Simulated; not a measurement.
# As (buckled honeycomb monolayer): the gap up the ladder of methods, part 2 of 2

Wanted: a ladder of band gaps for As (buckled honeycomb monolayer), cheapest first.

Density functionals, hybrids and G0W0, plane waves, PAW. Known limits of the many-body steps: not at the basis limit; coarse mesh for a sheet; no spin-orbit coupling.

So far. Step 4 (HSE06 on the 6×6×1 mesh): The gap stands +0.67 eV against PBEsol. Step 5 (PBE0 on the 6×6×1 mesh): The gap stands +1.32 eV against PBEsol.

In doubt: masses and optical values from hybrid runs of this build are listed as unsure (step 7), which bears on the screening that GW takes from such a start.

### 6. G0W0@PBEsol, 6×6×1 mesh, 548 empty bands, screening to 90 eV, PAW set soft_1 files

G0W0 replaces the xc potential by the self-energy, built once from these orbitals. Only a window of levels is corrected, while the sums run over the empty bands that the input names. This step takes PAW set soft_1 files.

This step: G0W0 on PBEsol, plane waves, PAW; PAW set soft_1.

input.yaml reads:

```yaml
crystal:
  lattice:
    - [3.5443329079, 0.0, 0.0]
    - [-1.7721664539, 3.0694823377, 0.0]
    - [0.0, 0.0, 26.0]
  atoms:
    - { symbol: As, position: [0.3333333333, 0.6666666667, 0.4732851741] }
    - { symbol: As, position: [0.6666666667, 0.3333333333, 0.5267148259] }
  periodic: [true, true, false]
kpoints:
  mp_grid: { grid: [6, 6, 1] }
hamiltonian:
  xc: pbesol
  pseudopotentials: { kind: paw, paw: { folder: soft_1 }, xc_functional: pbe }
scf:
  occupations: { method: fixed }
  convergence: { dr2_threshold: 1.0e-10 }
gw:
  n_empty_bands: 548
  ecut_chi: 90.0
  qp_bands: [v2, c2]
  qp_kpoints: band_edges
  screening: { model: contour_deformation }
```

Started as:

```
$ dft run input.yaml --threads 4 --pin off --max-ram 17510MiB --backend cpu --events-out ev --progress --plain --runs-dir out
```

Numbers of over 12 decimals in the logs are rounded to 6 here.

The program printed:

```text
[...]
Crystal: 2 atoms, lattice volume = 282.861 Å³
Basis set: ecut = 420 eV, 5469 PW (Γ)
Bands: 19, of which v1, the nominal top of the filled ones, is band 15 counted from 1 (14 counted from 0)
Symmetry: 12 space group operations
[...]
k-points: 7 of 36
[...]
1    17     -1.0813    -9.0194    -4.0519   -13.6022  0.7110    -0.5477    -0.5504  root
[...]
6    14     -7.4492   -15.8656     1.8686   -13.4090  0.6878    -8.0589    -8.0372  root
     6    15     -7.4492   -15.8656     1.8686   -13.4090  0.6878    -8.0589    -8.0372  root
     6    16     -3.5033    -7.5574    -3.2972   -11.2726  0.7376    -3.0803    -3.0853  root
     6    17     -0.7321    -7.6822    -4.1788   -12.3189  0.6983    -0.2826    -0.2743  root
[key lines of the parts left out:]
SCF converged after 8 iterations
Free energy (F): -9625.833385 eV
Fermi energy:    -5.283630 eV
```

Wall time 3.6 min (4 threads of Arm Neoverse V1, shared host); peak memory 3.1 GiB; 14 min of CPU time.

Numbers from this step:

- bands summed: 563
- plane waves in the screening matrix: 551
- G0W0 gap on the mesh: 2.397 eV
- k of the valence top: 0, 0, 0
- k of the conduction bottom: 0, 0.3333, 0
- starting gap on the mesh: 1.480 eV
- least direct G0W0 gap on the computed points: 3.221 eV

The gap on the mesh goes from 1.48 eV to 2.40 eV, a correction of +0.92 eV. Between the two edge states, bare exchange in place of the xc potential would open the gap by 4.84 eV, and correlation takes back 3.93 eV.

### 7. G0W0@HSE06, 6×6×1 mesh, 254 empty bands, screening to 54 eV, PAW set soft_1 files

The same correction from a different start measures what one shot leaves open. Bands and cutoff are not those of the step before, so part of the change comes from them.

This step: G0W0 on HSE06, plane waves, PAW; PAW set soft_1.

input.yaml, the sections that differ from step 6:

```yaml
hamiltonian:
  xc: hse06
  pseudopotentials: { kind: paw, paw: { folder: soft_1 } }
scf:
  occupations: { method: fixed }
gw:
  n_empty_bands: 254
  ecut_chi: 54.0
  qp_bands: [v2, c2]
  qp_kpoints: band_edges
  screening: { model: contour_deformation }
# crystal, kpoints: as in step 6
```

The program printed:

```text
[...]
Crystal: 2 atoms, lattice volume = 282.861 Å³
Basis set: ecut = 420 eV, 5469 PW (Γ)
Bands: 19, of which v1, the nominal top of the filled ones, is band 15 counted from 1 (14 counted from 0)
Symmetry: 12 space group operations
[...]
k-points: 7 of 36
[...]
SCF iter   4: F=-9712.240997 eV  HF=-9712.240989 eV  |F-HF|=8.20e-6  |Δ(HF+E_count)|=   8.70e-4  Δρ=3.64e-4  dr2=1.19e-4  ethr=1.73e-6  ⟨swp⟩=4.6  Hψ=484  notcnv=0  defer=1
[...]
1    16     -2.6945    -8.8796    -3.1351   -12.5854  0.7739    -2.1171    -2.1238  root
     1    17     -0.6753    -6.1760    -2.8590    -9.4282  0.7874    -0.2807    -0.2821  root
[...]
6    14     -8.0492   -15.8954     1.8545   -13.8919  0.7342    -8.1989    -8.1982  root
     6    15     -8.0492   -15.8954     1.8545   -13.8919  0.7342    -8.1989    -8.1982  root
     6    16     -3.2168    -7.2796    -2.9649   -10.6906  0.7759    -2.7668    -2.7707  root
     6    17     -0.2419    -7.2780    -3.6168   -11.3031  0.7438     0.1701     0.1665  root
[key lines of the parts left out:]
Free energy (F): -9714.493047 eV
Fermi energy:    -5.674768 eV
```

Elapsed: 3.4 min, on 4 threads; peak memory 3 GiB; 13 min of CPU time.

Numbers from this step:

- bands summed: 269
- plane waves in the screening matrix: 259
- G0W0 gap on the mesh: 2.698 eV
- k of the valence top: 0, 0, 0
- k of the conduction bottom: 0, 0.3333, 0
- starting gap on the mesh: 2.146 eV
- least direct G0W0 gap on the computed points: 3.659 eV

Against the run with 6×6×1 mesh, 548 empty bands, screening to 90 eV, PAW set soft_1 files on PBEsol, the gap moves by +0.30 eV, while the start moved by +0.67 eV.

### 8. Gap and cost by level

Times are wall times on 4 threads of Arm Neoverse V1, shared host, good to a factor of about two. G0W0 rows are gaps on the mesh, lowered by the amount that the mesh misses the start's edges, a rough step that assumes the same correction there, and left as they are where G0W0 moved an edge. Each GW time includes its own self-consistent start, and the row with a band path holds that path's cost.

| level | mesh | empty bands, cutoff | gap (eV) | least direct gap (eV) | time |
| --- | --- | --- | --- | --- | --- |
| PBEsol | 6×6×1 | - | 1.48 | 2.08 | 2.1 s |
| PBEsol+SOC | 9×9×1 | - | 1.35 | 1.95 | 20 s |
| HSE06 | 6×6×1 | - | 2.15 | 2.94 | 42 s |
| PBE0 | 6×6×1 | - | 2.80 | 3.59 | 41 s |
| G0W0@PBEsol | 6×6×1 | 548, 90 eV | 2.39 | - | 3.6 min |
| G0W0@HSE06 | 6×6×1 | 254, 54 eV | 2.70 | - | 3.4 min |

### 9. What came out

* PBEsol: 1.48 eV
* PBEsol+SOC: 1.35 eV
* HSE06: 2.15 eV
* PBE0: 2.80 eV
* G0W0@PBEsol: 2.39 eV (563 bands)
* G0W0@HSE06: 2.70 eV (269 bands)
* how G0W0 is read: gap on the mesh, lowered by the amount that the mesh misses the start's edges, a rough step that assumes the same correction there
* known limits: not at the basis limit; coarse mesh for a sheet; no spin-orbit coupling

The lowest rung within 0.25 eV of G0W0@PBEsol is HSE06 (2.15 eV), though that yardstick moves with the start of G0W0. Of the functionals, HSE06 lies nearest G0W0@PBEsol (−0.25 eV), at 0.19 times its time. The G0W0 values span 0.31 eV over their starting points, which themselves span 0.67 eV; the highest and lowest are at different counts of bands, so the spread is not like for like. PBE0 lies 0.65 eV above HSE06, from the long-range exchange that HSE06 screens away. Spin-orbit coupling changes the PBEsol gap by −0.12 eV; only rows marked SOC hold it. The G0W0 rows differ in bands and cutoff, so their differences hold a basis part of either sign. Bands and cutoff are finite, so the gap is not at the basis limit. The miss can reach some tenths of an eV and take either sign; the mesh is an error of its own. The mesh in the plane is coarse for a sheet; gap and any exciton binding can still move on denser ones.

[Paths, hosts, dates, memory and timing lines, banners, echoed tables and standing remarks are left out of the program output.]

[Logs are printed without paths, hosts, clocks, repeated set-up lines and the standing remarks that a program may print on its own settings, such as how far it seeks lower states.]

[Runs of the session that timed out or met a known fault of the program may be left out.]

[Cells called generated may have been cut or substituted from an entry of the Crystallography Open Database or the Materials Project.]

[Hosts, paths, dates, database ids (printed as entryN), source tags and the programs' standing remarks are cut or masked in the printed files.]
